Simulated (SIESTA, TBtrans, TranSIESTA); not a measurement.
# Transport through 1 layer of Au in Nb(100), on the host's in-plane sites, first of a series, part 3 of 4

How does the conductance change along a series of junctions, the first being 1 layer of Au in Nb(100), on the host's in-plane sites? The current runs along the third cell vector; the first and last atoms are layers of the leads.

SIESTA 5.4.2, TranSIESTA 5.4.2 and TBtrans 5.4.2; PBE, numerical atomic orbitals (DZP), PseudoDojo norm-conserving files converted to PSML; Green functions with half-infinite leads (the session's first sound run).

So far, conductance (G₀): step 4 (transmission at zero bias, 14 atoms, case layers 1) 1.23; step 6 (2 layers of Au in Nb(100), on the host's in-plane sites, case …) 0.961; step 8 (16 atoms, case layers 3) 0.847.

## (9) The junction at zero bias, 16 atoms, case layers 4

This step: PBE, numerical atomic orbitals (DZP), PseudoDojo norm-conserving files converted to PSML; open system by non-equilibrium Green functions (TranSIESTA 5.4.2).

System of this step: 4 layers of Au in Nb(100), on the host's in-plane sites. The cell holds 16 atoms: 12 Nb and 4 Au. Cell: a = 3.320 Å, b = 3.320 Å, c = 26.499 Å, α = 90.0°, β = 90.0°, γ = 90.0°. Regions: left electrode layer, 4 atoms (4 Nb); scattering region, 8 atoms (4 Nb and 4 Au); right electrode layer, 4 atoms (4 Nb). The structure's axis is c.

Changed here: layers 4.

Input file DEV.fdf:

```
SystemLabel DEV
NumberOfAtoms 16
NumberOfSpecies 2
%block ChemicalSpeciesLabel
  1 41 Nb
  2 79 Au
%endblock ChemicalSpeciesLabel
LatticeConstant 1.0 Ang
%block LatticeVectors
  3.320000 0.000000 0.000000
  0.000000 3.320000 0.000000
  0.000000 0.000000 26.498578
%endblock LatticeVectors
AtomicCoordinatesFormat Ang
%block AtomicCoordinatesAndAtomicSpecies
  0.000000 0.000000 0.830000 1
  1.660000 1.660000 2.490000 1
  0.000000 0.000000 4.150000 1
  1.660000 1.660000 5.810000 1
  0.000000 0.000000 7.470000 1
  1.660000 1.660000 9.130000 1
  0.000000 0.000000 10.782322 2
  1.660000 1.660000 12.426967 2
  0.000000 0.000000 14.071611 2
  1.660000 1.660000 15.716255 2
  0.000000 0.000000 17.368578 1
  1.660000 1.660000 19.028578 1
  0.000000 0.000000 20.688578 1
  1.660000 1.660000 22.348578 1
  0.000000 0.000000 24.008578 1
  1.660000 1.660000 25.668578 1
%endblock AtomicCoordinatesAndAtomicSpecies
XC.Functional GGA
XC.Authors PBE
PAO.BasisSize DZP
PAO.EnergyShift 0.01 Ry
PAO.SplitNorm 0.15
Mesh.Cutoff 300 Ry
ElectronicTemperature 300 K
Spin non-polarized
MaxSCFIterations 200
SCF.MustConverge true
SCF.DM.Tolerance 0.002
SCF.H.Tolerance 0.03 eV
TS.SCF.DM.Tolerance 0.0001
TS.SCF.H.Tolerance 2.205e-04 Ry
SCF.Mixer.Method Pulay
SCF.Mixer.Weight 0.05
SCF.Mixer.History 10
WriteMullikenPop 1
%block kgrid.MonkhorstPack
  8 0 0 0.0
  0 8 0 0.0
  0 0 2 0.0
%endblock kgrid.MonkhorstPack
%block TS.Elecs
  Left
  Right
%endblock TS.Elecs
%block TS.Elec.Left
  HS ELEC.TSHS
  DM-init bulk
  chemical-potential Left
  semi-inf-direction -A3
  electrode-position 1
  bulk true
  Eta 0.0001 eV
  Out-of-core true
  tbt.Out-of-core false
%endblock TS.Elec.Left
%block TS.Elec.Right
  HS ELEC.TSHS
  DM-init bulk
  chemical-potential Right
  semi-inf-direction +A3
  electrode-position end -1
  bulk true
  Eta 0.0001 eV
  Out-of-core true
  tbt.Out-of-core false
%endblock TS.Elec.Right
%block TS.ChemPots
  Left
  Right
%endblock TS.ChemPots
%block TS.ChemPot.Left
  mu V/2
  contour.eq
    begin
      C-Left
      T-Left
    end
%endblock TS.ChemPot.Left
%block TS.Contour.C-Left
  part circle
  from -130.0 eV + V/2 to -10 kT + V/2
  points 40
  method g-legendre
%endblock TS.Contour.C-Left
%block TS.Contour.T-Left
  part tail
  from prev to inf
  points 10
  method g-fermi
%endblock TS.Contour.T-Left
%block TS.ChemPot.Right
  mu -V/2
  contour.eq
    begin
      C-Right
      T-Right
    end
%endblock TS.ChemPot.Right
%block TS.Contour.C-Right
  part circle
  from -130.0 eV - V/2 to -10 kT - V/2
  points 40
  method g-legendre
%endblock TS.Contour.C-Right
%block TS.Contour.T-Right
  part tail
  from prev to inf
  points 10
  method g-fermi
%endblock TS.Contour.T-Right
TS.Elecs.Neglect.Principal true
TS.Contours.Eq.Pole 2.5 eV
%block TS.Contours.nEq
  neq
%endblock TS.Contours.nEq
%block TS.Contour.nEq.neq
  part line
  from -|V|/2 - 5 kT to |V|/2 + 5 kT
  delta 0.02 eV
  method mid-rule
%endblock TS.Contour.nEq.neq
Diag.ParallelOverK true
SaveElectrostaticPotential true
DM.UseSaveDM true
SolutionMethod transiesta
TS.Voltage 0 eV
TS.SCF.dQ.Converge false
TS.Contours.nEq.Eta 0.005 eV
```

Run with:

```sh
OMP_NUM_THREADS=1 mpirun -n 4 siesta DEV.fdf > s3.scf0.out
```

The program printed:

```text
[...]
initatomlists: Number of atoms, orbitals, and projectors:     16   304   316
siesta: k-grid: Number of k-points = 77
ts: Voltage                                         =    0.0000 Volts
Attempting to read DM, EDM from TSDE file... Failed...
Attempting to read DM from file... Failed...
InitMesh: MESH = 36 x 36 x 288 = 373248
[...]
iscf     Eharris(eV)        E_KS(eV)     FreeEng(eV)     dDmax    Ef(eV) dHmax(eV)
[...]
ts-scf:   35   -42043.937959   -42043.915829   -42043.915829  0.000477 -4.365971  0.003781
[...]
ts-scf:   37   -42043.900844   -42043.906583   -42043.906583  0.000117 -4.365971  0.001686
ts-q:   126.264    50.250     1.740    50.250     1.740 -0.682E-02
ts-scf:   38   -42043.908248   -42043.907402   -42043.907402  0.000020 -4.365971  0.001062
[...]
SCF Convergence by DM+H criterion
max |DM_out - DM_in|         :     0.0000199930
max |H_out - H_in|      (eV) :     0.0010623049
     Q(TS) - Q(dev)          :    -0.0068195239
SCF cycle converged after 38 iterations
Total charge                  [Q]  :    231.99318
Excess charge                [dQ]  : -6.81952E-03
siesta:         Total =  -36456.411744
siesta:         Fermi =      -4.365971
Job completed
```

It took 5.7 min on 4 MPI ranks of Arm Neoverse V1, shared host; peak memory 1.1 GiB.

The open region is not held to a fixed charge; it ends 0.0068 electron under neutrality, which is small.

## (10) Transmission at zero bias, 16 atoms, case layers 4

This step: PBE, numerical atomic orbitals (DZP), PseudoDojo norm-conserving files converted to PSML; open system by non-equilibrium Green functions (TBtrans 5.4.2).

Input file TBT.fdf:

```
TS.Voltage 0 eV
%block TBT.k
  16 0 0 0.0
  0 16 0 0.0
  0 0 1 0.0
%endblock TBT.k
%block TBT.Contour.line
  from -1.02 eV to 1.02 eV
  delta 0.04 eV
  method mid-rule
%endblock TBT.Contour.line
TBT.T.Bulk true
TBT.DOS.Gf true
TBT.T.Eig 0
TBT.Elecs.Eta 0.0001 eV
%include DEV.fdf
```

Run with:

```sh
OMP_NUM_THREADS=1 mpirun -n 4 tbtrans TBT.fdf > s3.tbt0.out
```

The program printed:

```text
[set-up: chosen lines alone; mixer, timer, moment and ruler lines and repeats of a warning are left out throughout]
                           *  WELCOME TO TBtrans  *
reinit: Reading from file TBT.fdf
reinit: System Label: DEV
tbt: Number of transport k-points = 130
tbt: Electronic temperature (reference)             =  300.0000 K
tbt: No applied bias
tbt:           >> Electrodes <<
tbt: >> Left
tbt:   Chemical shift                               =    0.000000 eV
tbt:   Electronic temperature                       =  300.000000 K
[...]
tbt:   Chemical shift                               =    0.000000 eV
tbt:   Electronic temperature                       =  300.000000 K
tbt:   Electrode self-energy imaginary Eta          =  0.1000E-03 eV
ts:              >> TBtrans contour <<
 Left principal cell is perfect!
 Right principal cell is perfect!
Region (8): [A]-device
  [ 5 -- 12 ]
  [ 1 -- 4 ]
  [ 5 -- 8 ]
  [ 13 -- 16 ]
  [ 9 -- 12 ]
Region (3): [TRI] device region
tbt: [memory] sum of electrode and sparse: 8.422 MB
tbt: Estimated file size of DEV.TBT.nc: 7.773 MB
[...]
Currents (ensure entire Fermi function window):
Left -> Right, V [V] / I [A]:  0.00000     V /  0.00000     A
Left -> Right, V [V] / P [W]:  0.00000     V /  0.00000     W
```

It took 90 s on 4 MPI ranks; peak memory 0.2 GiB.

One spin. Table of transmission by energy, zero at the Fermi level:

| energy (eV) | transmission |
| --- | --- |
| -1.000 | 0.461 |
| -0.920 | 0.400 |
| -0.880 | 0.385 |
| -0.800 | 0.366 |
| -0.720 | 0.405 |
| -0.640 | 0.513 |
| -0.600 | 0.552 |
| -0.520 | 0.503 |
| -0.440 | 0.566 |
| -0.400 | 0.648 |
| -0.360 | 0.627 |
| -0.320 | 0.611 |
| -0.240 | 0.757 |
| -0.160 | 0.794 |
| -0.120 | 0.775 |
| -0.040 | 0.740 |
| 0.000 | 0.715 |
| 0.040 | 0.737 |
| 0.080 | 0.766 |
| 0.120 | 0.740 |
| 0.160 | 0.728 |
| 0.240 | 0.670 |
| 0.320 | 0.638 |
| 0.360 | 0.681 |
| 0.440 | 0.535 |
| 0.520 | 0.441 |
| 0.600 | 0.410 |
| 0.640 | 0.411 |
| 0.720 | 0.434 |
| 0.800 | 0.471 |
| 0.880 | 0.455 |
| 0.920 | 0.471 |
| 1.000 | 0.391 |

The conductance is 0.735 G0, 0.60 times that of the case layers 1. Per area that is a resistance of 0.00194 Ω µm², or 1.42 fΩ m² once the contact resistance of the lead's 2.759 channels (thermal mean) is taken off.

## (11) The junction at zero bias, 18 atoms, case layers 5

This step: PBE, numerical atomic orbitals (DZP), PseudoDojo norm-conserving files converted to PSML; open system by non-equilibrium Green functions (TranSIESTA 5.4.2).

System of this step: 5 layers of Au in Nb(100), on the host's in-plane sites. The cell holds 18 atoms: 13 Nb and 5 Au. Its edges and angles: a = 3.320 Å, b = 3.320 Å, c = 29.803 Å, α = 90.0°, β = 90.0°, γ = 90.0°. Regions: left electrode layer, 4 atoms (4 Nb); scattering region, 10 atoms (5 Nb and 5 Au); right electrode layer, 4 atoms (4 Nb). The structure's axis is c.

Changed here: layers 5.

DEV.fdf: that of step 9 with these lines changed.

```diff
@@ -1,3 +1,3 @@
 SystemLabel DEV
-NumberOfAtoms 16
+NumberOfAtoms 18
 NumberOfSpecies 2
@@ -11,3 +11,3 @@
   0.000000 3.320000 0.000000
-  0.000000 0.000000 26.498578
+  0.000000 0.000000 29.803222
 %endblock LatticeVectors
@@ -25,8 +25,10 @@
   1.660000 1.660000 15.716255 2
-  0.000000 0.000000 17.368578 1
-  1.660000 1.660000 19.028578 1
-  0.000000 0.000000 20.688578 1
-  1.660000 1.660000 22.348578 1
-  0.000000 0.000000 24.008578 1
-  1.660000 1.660000 25.668578 1
+  0.000000 0.000000 17.360900 2
+  1.660000 1.660000 19.013222 1
+  0.000000 0.000000 20.673222 1
+  1.660000 1.660000 22.333222 1
+  0.000000 0.000000 23.993222 1
+  1.660000 1.660000 25.653222 1
+  0.000000 0.000000 27.313222 1
+  1.660000 1.660000 28.973222 1
 %endblock AtomicCoordinatesAndAtomicSpecies
```

Run with:

```sh
OMP_NUM_THREADS=1 mpirun -n 4 siesta DEV.fdf > s4.scf0.out
```

The program printed:

```text
[...]
initatomlists: Number of atoms, orbitals, and projectors:     18   342   359
siesta: k-grid: Number of k-points = 77
ts: Voltage                                         =    0.0000 Volts
Attempting to read DM, EDM from TSDE file... Failed...
Attempting to read DM from file... Failed...
InitMesh: MESH = 36 x 36 x 320 = 414720
[...]
iscf     Eharris(eV)        E_KS(eV)     FreeEng(eV)     dDmax    Ef(eV) dHmax(eV)
[...]
ts-scf:   31   -47769.525170   -47769.537303   -47769.537303  0.000338 -4.375367  0.010797
[...]
ts-scf:   33   -47769.529480   -47769.535370   -47769.535370  0.000314 -4.375367  0.008349
ts-q:   158.297    50.250     1.738    50.250     1.706 -0.794E-02
ts-scf:   34   -47769.546979   -47769.541043   -47769.541043  0.000060 -4.375367  0.000688
[...]
SCF Convergence by DM+H criterion
max |DM_out - DM_in|         :     0.0000597865
max |H_out - H_in|      (eV) :     0.0006878254
     Q(TS) - Q(dev)          :    -0.0079369906
SCF cycle converged after 34 iterations
Total charge                  [Q]  :    263.99206
Excess charge                [dQ]  : -7.93699E-03
siesta:         Total =  -42182.045384
siesta:         Fermi =      -4.375367
Job completed
```

Elapsed: 6.7 min, on 4 MPI ranks; peak memory 1.1 GiB.

The open region is not held to a fixed charge; it ends 0.0079 electron under neutrality, which is small.

## (12) Transmission at zero bias, 18 atoms, case layers 5

This step: PBE, numerical atomic orbitals (DZP), PseudoDojo norm-conserving files converted to PSML; open system by non-equilibrium Green functions (TBtrans 5.4.2).

TBT.fdf is that of step 10.

Run with:

```sh
OMP_NUM_THREADS=1 mpirun -n 4 tbtrans TBT.fdf > s4.tbt0.out
```

The program printed:

```text
[set-up: chosen lines alone; mixer, timer, moment and ruler lines and repeats of a warning are left out throughout]
                           *  WELCOME TO TBtrans  *
reinit: Reading from file TBT.fdf
reinit: System Label: DEV
tbt: Number of transport k-points = 130
tbt: Electronic temperature (reference)             =  300.0000 K
tbt: No applied bias
tbt:           >> Electrodes <<
tbt: >> Left
tbt:   Chemical shift                               =    0.000000 eV
tbt:   Electronic temperature                       =  300.000000 K
[...]
tbt:   Electronic temperature                       =  300.000000 K
tbt:   Electrode self-energy imaginary Eta          =  0.1000E-03 eV
ts:              >> TBtrans contour <<
 Left principal cell is perfect!
 Right principal cell is perfect!
Region (10): [A]-device
  [ 5 -- 14 ]
  [ 1 -- 4 ]
  [ 5 -- 8 ]
  [ 15 -- 18 ]
  [ 11 -- 14 ]
Region (3): [TRI] device region
tbt: [memory] sum of electrode and sparse: 9.127 MB
tbt: Estimated file size of DEV.TBT.nc: 8.734 MB
[...]
Currents (ensure entire Fermi function window):
Left -> Right, V [V] / I [A]:  0.00000     V /  0.00000     A
Left -> Right, V [V] / P [W]:  0.00000     V /  0.00000     W
```

Elapsed: 92 s, on 4 MPI ranks; peak memory 0.24 GiB.

One spin. Transmission against energy, zero at the Fermi level:

energy (eV), transmission and a bar from the least value:
```
   -1.000      0.432 #########
   -0.920      0.437 #########
   -0.800      0.443 ##########
   -0.720      0.488 ############
   -0.600      0.451 ##########
   -0.520      0.457 ##########
   -0.440      0.489 ############
   -0.320      0.612 ####################
   -0.240      0.749 ############################
   -0.160      0.781 ##############################
   -0.040      0.742 ############################
    0.000      0.719 ##########################
    0.040      0.749 ############################
    0.160      0.658 #######################
    0.240      0.631 #####################
    0.320      0.603 ###################
    0.440      0.600 ###################
    0.520      0.441 #########
    0.600      0.338 ###
    0.720      0.285 
    0.800      0.301 #
    0.920      0.325 ##
    1.000      0.328 ###
```

The conductance is 0.730 G0, 0.59 times that of the case layers 1. Per area that is a resistance of 0.00195 Ω µm², or 1.43 fΩ m² once the contact resistance of the lead's 2.759 channels (thermal mean) is taken off.

## (13) The junction at zero bias, 18 atoms, case layers 6

This step: PBE, numerical atomic orbitals (DZP), PseudoDojo norm-conserving files converted to PSML; open system by non-equilibrium Green functions (TranSIESTA 5.4.2).

System of this step: 6 layers of Au in Nb(100), on the host's in-plane sites. The cell holds 18 atoms: 12 Nb and 6 Au. Cell: a = 3.320 Å, b = 3.320 Å, c = 29.788 Å, α = 90.0°, β = 90.0°, γ = 90.0°. Regions: left electrode layer, 4 atoms (4 Nb); scattering region, 10 atoms (4 Nb and 6 Au); right electrode layer, 4 atoms (4 Nb). The structure's axis is c.

Changed here: layers 6.

DEV.fdf: that of step 11 with these lines changed.

```diff
@@ -11,3 +11,3 @@
   0.000000 3.320000 0.000000
-  0.000000 0.000000 29.803222
+  0.000000 0.000000 29.787866
 %endblock LatticeVectors
@@ -26,9 +26,9 @@
   0.000000 0.000000 17.360900 2
-  1.660000 1.660000 19.013222 1
-  0.000000 0.000000 20.673222 1
-  1.660000 1.660000 22.333222 1
-  0.000000 0.000000 23.993222 1
-  1.660000 1.660000 25.653222 1
-  0.000000 0.000000 27.313222 1
-  1.660000 1.660000 28.973222 1
+  1.660000 1.660000 19.005544 2
+  0.000000 0.000000 20.657866 1
+  1.660000 1.660000 22.317866 1
+  0.000000 0.000000 23.977866 1
+  1.660000 1.660000 25.637866 1
+  0.000000 0.000000 27.297866 1
+  1.660000 1.660000 28.957866 1
 %endblock AtomicCoordinatesAndAtomicSpecies
```

Run with:

```sh
OMP_NUM_THREADS=1 mpirun -n 4 siesta DEV.fdf > s5.scf0.out
```

The program printed:

```text
[...]
initatomlists: Number of atoms, orbitals, and projectors:     18   342   366
siesta: k-grid: Number of k-points = 77
ts: Voltage                                         =    0.0000 Volts
Attempting to read DM, EDM from TSDE file... Failed...
Attempting to read DM from file... Failed...
InitMesh: MESH = 36 x 36 x 320 = 414720
[...]
iscf     Eharris(eV)        E_KS(eV)     FreeEng(eV)     dDmax    Ef(eV) dHmax(eV)
[...]
ts-scf:   32   -50106.874140   -50106.872017   -50106.872017  0.000176 -4.360858  0.002662
[...]
ts-scf:   34   -50106.879168   -50106.875252   -50106.875252  0.000155 -4.360858  0.001321
ts-q:   164.263    50.250     1.740    50.250     1.740 -0.664E-02
ts-scf:   35   -50106.875264   -50106.875275   -50106.875275  0.000050 -4.360858  0.000452
[...]
SCF Convergence by DM+H criterion
max |DM_out - DM_in|         :     0.0000496135
max |H_out - H_in|      (eV) :     0.0004517529
     Q(TS) - Q(dev)          :    -0.0066353892
SCF cycle converged after 35 iterations
Total charge                  [Q]  :    269.99336
Excess charge                [dQ]  : -6.63539E-03
siesta:         Total =  -44519.379617
siesta:         Fermi =      -4.360858
Job completed
```

Wall time 7.1 min (4 MPI ranks); peak memory 1.1 GiB.

The open region is not held to a fixed charge; it ends 0.0066 electron under neutrality, which is small.

(Part 3 of 4 ends here.)

[Logs are printed without paths, hosts, clocks, repeated set-up lines and the standing remarks that a program may print on its own settings, such as how far it seeks lower states.]

[Hosts, paths, dates, database ids (printed as entryN), source tags and the programs' standing remarks are cut or masked in the printed files.]

[The hand estimate by Mott's formula is printed only where it lies within 25 % of the full integral.]
